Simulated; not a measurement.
# 2H-TaSe2 bilayer (AA) in a perpendicular field, part 3 of 3

What dipole does a perpendicular field induce in the 2H-TaSe2 bilayer (AA)? A positive field points along +c.

Plane-wave DFT, PBE-D3(BJ), built-in PAW.

So far. Step 7 (Atoms held, field 0.25 V/Å): The dipole is 0.175 e·Å. Step 8 (Single point, field -0.25 V/Å): The dipole is -0.175 e·Å.

## Step 9: Response, atoms held

This step: plane-wave DFT, PBE-D3(BJ), built-in PAW; response to a field along the normal, atoms held.

The dipoles give the slope, and the difference of two potentials shows where the field is screened.

This step gave:

* equivalent conductor thickness p/(ε₀AE): 12.40 Å
* distance between the outer atoms: 10.20 Å

The dipole of the cell by applied field:

```
applied field (V/Å)  dipole of the cell (e·Å)
             -0.250                    -0.175
             -0.030                   -0.0209
              0.000                         0
              0.030                    0.0209
              0.150                     0.105
              0.250                     0.175
```

Local field over the applied field, running mean. From the potentials at -0.03 and 0.03 V/Å; running mean over 2.5 Å. Table of local field over applied field by z:

```
z (Å)  local field over applied field
    5                           0.996
    6                           0.965
    7                           0.796
    8                           0.460
    9                           0.145
   10                          0.0343
   11                          0.0133
   12                        -0.00869
   13                        -0.00110
   14                         0.00145
   15                          6.2e-4
   16                         -0.0103
   17                          0.0132
   18                          0.0248
   19                           0.109
   20                           0.388
   21                           0.736
   22                           0.948
   23                           0.993
   24                           0.999
```

Electrons, planar mean, per unit field. Induced electron density against z:

z (Å), induced electron density (e/Å³ per V/Å) and a bar from the least value:
```
      4.5    0.00001 ##############
      5.0    0.00002 ##############
      5.5    0.00006 ##############
      6.0    0.00016 ###############
      6.5    0.00046 ################
      7.0    0.00118 ###################
      7.5    0.00258 ##########################
      8.0    0.00358 ##############################
      8.5    0.00174 ######################
      9.0    0.00081 ##################
      9.5    0.00067 #################
     10.0   -0.00101 ##########
     10.5    0.00044 ################
     11.0    0.00054 #################
     11.5   -0.00009 ##############
     12.0   -0.00015 #############
     12.5    0.00021 ###############
     13.0   -0.00012 ##############
     13.5   -0.00022 #############
     14.0   -0.00004 ##############
     14.5    0.00016 ###############
     15.0    0.00023 ###############
     15.5   -0.00014 ##############
     16.0   -0.00004 ##############
     16.5    0.00023 ###############
     17.0   -0.00008 ##############
     17.5   -0.00133 ########
     18.0    0.00111 ###################
     18.5   -0.00009 ##############
     19.0   -0.00082 ###########
     19.5   -0.00108 #########
     20.0   -0.00315 
     20.5   -0.00319 
     21.0   -0.00166 #######
     21.5   -0.00068 ###########
     22.0   -0.00025 #############
     22.5   -0.00009 ##############
     23.0   -0.00003 ##############
     23.5   -0.00001 ##############
     24.0    0.00000 ##############
```

By hand: between -0.03 and 0.03 V/Å the dipole changes by 0.04189 e·Å, a slope of 0.6982 e·Å²/V. A perfect conductor of thickness t has p = ε₀AEt, so t = 180.95 × 0.6982 / 10.191 = 12.40 Å (e/ε₀ = 180.95 V·Å, A in Å²).

The induced dipole is that of a conductor 12.40 Å thick.

## Step 10: Varying the input: accuracy = "high"

This step: plane-wave DFT, PBE-D3(BJ), built-in PAW.

A run with a changed input: it repeats the earlier run at 0.03 V/Å with accuracy to high.

Contents of input.yaml:

```yaml
crystal:
  lattice:
    - [3.4304002185, 0.0, 0.0]
    - [-1.7152001092, 2.9708137343, 0.0]
    - [0.0, 0.0, 28.2014749979]
  atoms:
    - { symbol: Se, position: [0.3333333333, 0.6666666667, 0.319132244] }
    - { symbol: Ta, position: [0.0, 0.0, 0.3790158286] }
    - { symbol: Se, position: [0.3333333333, 0.6666666667, 0.4383790844] }
    - { symbol: Se, position: [0.3333333333, 0.6666666667, 0.5616209158] }
    - { symbol: Ta, position: [0.0, 0.0, 0.6209841715] }
    - { symbol: Se, position: [0.3333333333, 0.6666666667, 0.680867756] }
kpoints:
  mp_grid: { grid: [18, 18, 1] }
  band_path:
    path: [[0, 0, 0], [0.5, 0, 0], [0.33333333, 0.33333333, 0], [0, 0, 0]]
    npoints: 16
hamiltonian:
  xc: pbe
  dispersion: d3bj
scf:
  occupations: { method: fermi_dirac, width: 0.02585 }
  convergence: { dr2_threshold: 1.0e-10 }
efield:
  axis: 3
  dipole_correction: true
  ramp_position: 0.97
  ramp_width: 0.06
  amplitude: 0.03
output:
  write_potential: true
  write_density: true
  volumetric_format: npy
accuracy: high
```

Run with:

```console
> dft run input.yaml --threads 4 --pin off --max-ram 12288MiB --backend cpu --events-out ev --progress --plain --runs-dir out
```

Numbers of over 12 decimals in the logs are rounded to 6 here.

The log of the run:

```text
[...]
Crystal: 6 atoms, lattice volume = 287.403 Å³
Basis set: ecut = 420 eV, 5603 PW (Γ)
Bands: 54, of which v1, the nominal top of the filled ones, is band 45 counted from 1 (44 counted from 0)
Symmetry: 6 space group operations
k-points: 37 of 324 (time reversal used)
[...]
SCF iter  11: F=-41747.843910 eV  HF=-41747.843910 eV  |F-HF|=8.00e-11  |Δ(HF+E_count)|=  2.11e-10  Δρ=1.41e-7  dr2=6.71e-11  ethr=1.00e-12  p=0.021 e·Å  D=1.32e-2 V/Å  ΔV_dip=-0.37 eV  dr2_dipole=1.24e-12  V_vac-E_F(+/−)=5.59/5.18 eV  ⟨swp⟩=10.4  Hψ=8692  notcnv=0
SCF 1 converged in 11 iterations: F = -41747.843910 eV  dr2 = 6.71e-11
[...]
SCF converged after 11 iterations
Free energy (F): -41747.843910 eV
[...]
Internal energy: -41747.832036 eV  (E = F + TS)
E sigma→0 (E₀):  -41747.837973 eV
Entropy (-TS):   -0.011874 eV (-1.979 meV/atom)
Fermi energy:    2.195048 eV
Dipole field:    D = 0.013190 V/Å  (p = 0.020949 e·Å, saw-weighted, corrected)
Work function:   not extracted (applied field tilts the vacuum); planar V_es + V_field profile in the machine report
[...]
--- Band table (eV; the first three rows and the last of 37) ---
  k-point 0: bands = [... 41 lower, 1.3699, 1.3980, 1.3980, 2.6432, 3.1941, 5.4091, 5.4091, 5.4757, ... 5 higher]
  k-point 1: bands = [... 41 lower, 1.3208, 1.3222, 1.4723, 2.6308, 3.1445, 5.2717, 5.3635, 5.3740, ... 5 higher]
  k-point 2: bands = [... 41 lower, 1.1165, 1.1724, 1.5108, 2.5720, 2.9819, 4.9534, 5.1745, 5.2077, ... 5 higher]
  k-point 36: bands = [... 41 lower, -0.5197, 0.1448, 0.7168, 2.8338, 2.9106, 4.4393, 4.4433, 5.6291, ... 5 higher]
```

Run time: 17 s. Hardware: 4 threads of Intel Xeon Platinum 8488C (Sapphire Rapids), shared host; peak memory 1.1 GiB; 65 s of CPU time.

Numbers from this step:

```
energy at zero smearing : -41747.8380 eV
dipole along the normal : 0.02095 e·Å
```

The electronic bands at the labelled points (eV, zero at the Fermi level):

```
  point  band 41  band 42  band 43  band 44  band 45  band 46  band 47  band 48
      Γ    -0.83    -0.83    -0.80    -0.80     0.45     1.00     3.21     3.21
halfway    -1.60    -1.32    -1.29    -0.98    -0.17    -0.02     2.47     2.89
      M    -1.93    -1.31    -0.90    -0.83    -0.46    -0.25     3.24     3.25
halfway    -2.45    -2.30    -1.89    -1.33     0.16     0.28     2.89     2.93
      K    -2.86    -2.71    -2.05    -1.48     0.64     0.72     2.24     2.25
halfway    -1.70    -1.64    -1.24    -0.76    -0.11     0.00     2.24     2.58
      Γ    -0.83    -0.83    -0.80    -0.80     0.45     1.00     3.21     3.21
```

```
                     quantity  this run  earlier run  difference
dipole along the normal (e·Å)   0.02095      0.02095      2.2e-6
```

The dipole moves by under 0.5 % or 5e-5 e·Å. The run took 11 SCF cycles against 12.

Of the bands kept, 2 cross the Fermi level on this path.

## Step 11: The same run with other settings

An input spoilt on purpose, to show how the run answers: it repeats the earlier run at 0.03 V/Å with efield.ramp_width from 0.06 to 0.9, and scf.max_iter set to 80.

Edit input.yaml of step 10 so:

```diff
@@ -23,2 +23,3 @@
   convergence: { dr2_threshold: 1.0e-10 }
+  max_iter: 80
 efield:
@@ -27,3 +28,3 @@
   ramp_position: 0.97
-  ramp_width: 0.06
+  ramp_width: 0.9
   amplitude: 0.03
@@ -33,2 +34 @@
   volumetric_format: npy
-accuracy: high
```

The log of the run:

```text
Engine: dft, x86_64-unknown-linux-gnu
Pseudopotentials: kind: paw
Pseudopotential: Se, paw, valence charge 16, recommended cutoff 420 eV (normal), Se.paw
Pseudopotential: Ta, paw, valence charge 13, recommended cutoff 420 eV (normal), Ta.paw
Functional definition: PBE
  parameter kappa = 0.804
  parameter beta = 0.066725
  exchange = pbe_x(kappa = kappa, mu = beta*pi^2/3)
  correlation = pbe_c(beta = beta)
Crystal: 6 atoms, lattice volume = 287.403 Å³
Basis set: ecut = 420 eV, 5603 PW (Γ)
Bands: 54, of which v1, the nominal top of the filled ones, is band 45 counted from 1 (44 counted from 0)
Symmetry: 6 space group operations
k-points: 37 of 324 (time reversal used)
Non-local potential: Se, projectors of the file, l = 0: 2, l = 1: 2, l = 2: 3, l = 3: 1
Non-local potential: Ta, projectors of the file, l = 0: 3, l = 1: 2, l = 2: 2, l = 3: 1
PAW form: soft (Blöchl's): semilocal exchange-correlation on the pseudo side does not see the compensation charge
PAW one-centre angular grid: Se, 590 points (default); XC on 64 Gauss nodes
PAW one-centre angular grid: Ta, 590 points (default); XC on 64 Gauss nodes
Initial density: superposition of atomic densities (neutral atoms: chi_scale 0, normalization atom, screened)
Initial wavefunctions: pseudopotential atomic-orbital guess
Functional: x = pbe(κ = 0.804, μ = 0.219515), c = pbe(β = 0.066725)
Error: efield: ion 0 (Se) at fractional coordinate 0.3191 along the field axis lies inside the sawtooth ramp with 2 of the planes that the density is read on at each end, [0.9596, 0.8804] — the ramp must sit in vacuum (an ion there feels the fictitious reversed slope); set or move the ramp (efield.ramp_position / ramp_width) or move the geometry
```

Run time: 0.26 s. Hardware: 4 threads; peak memory 0.5 GiB.

The program refused the input before any cycle.

The program's message: “Error: efield: ion 0 (Se) at fractional coordinate 0.3191 along the field axis lies inside the sawtooth ramp with 2 of the planes that the density is read on at each end, [0.9596, 0.8804] — the ramp m …”

The fault put into the input: a ramp so wide that it reaches the atoms.

## Step 12: Results

* gap without field: none
* work function, upper face: 5.39 eV
* equivalent conductor thickness, atoms held: 12.4 Å

**Reading.** The induced dipole equals that of a perfect conductor 12.40 Å thick, while the outer atoms lie 10.20 Å apart. There is no gap over 0.03 eV, with or without the field. The first relaxation ran with spin and lost its moment, and the later runs have none; other magnetic states were not tried. Spin-orbit coupling is left out, which matters for the bands of elements this heavy.

[Logs are printed without paths, hosts, clocks, repeated set-up lines and the standing remarks that a program may print on its own settings, such as how far it seeks lower states.]

[Hosts, paths, dates, database ids (printed as entryN), source tags and the programs' standing remarks are cut or masked in the printed files.]

[Maps of the electrostatic potential energy from the program leave out the sawtooth potential of an applied field or a dipole correction, so their vacuum need not be flat; planar profiles and work functions include it.]
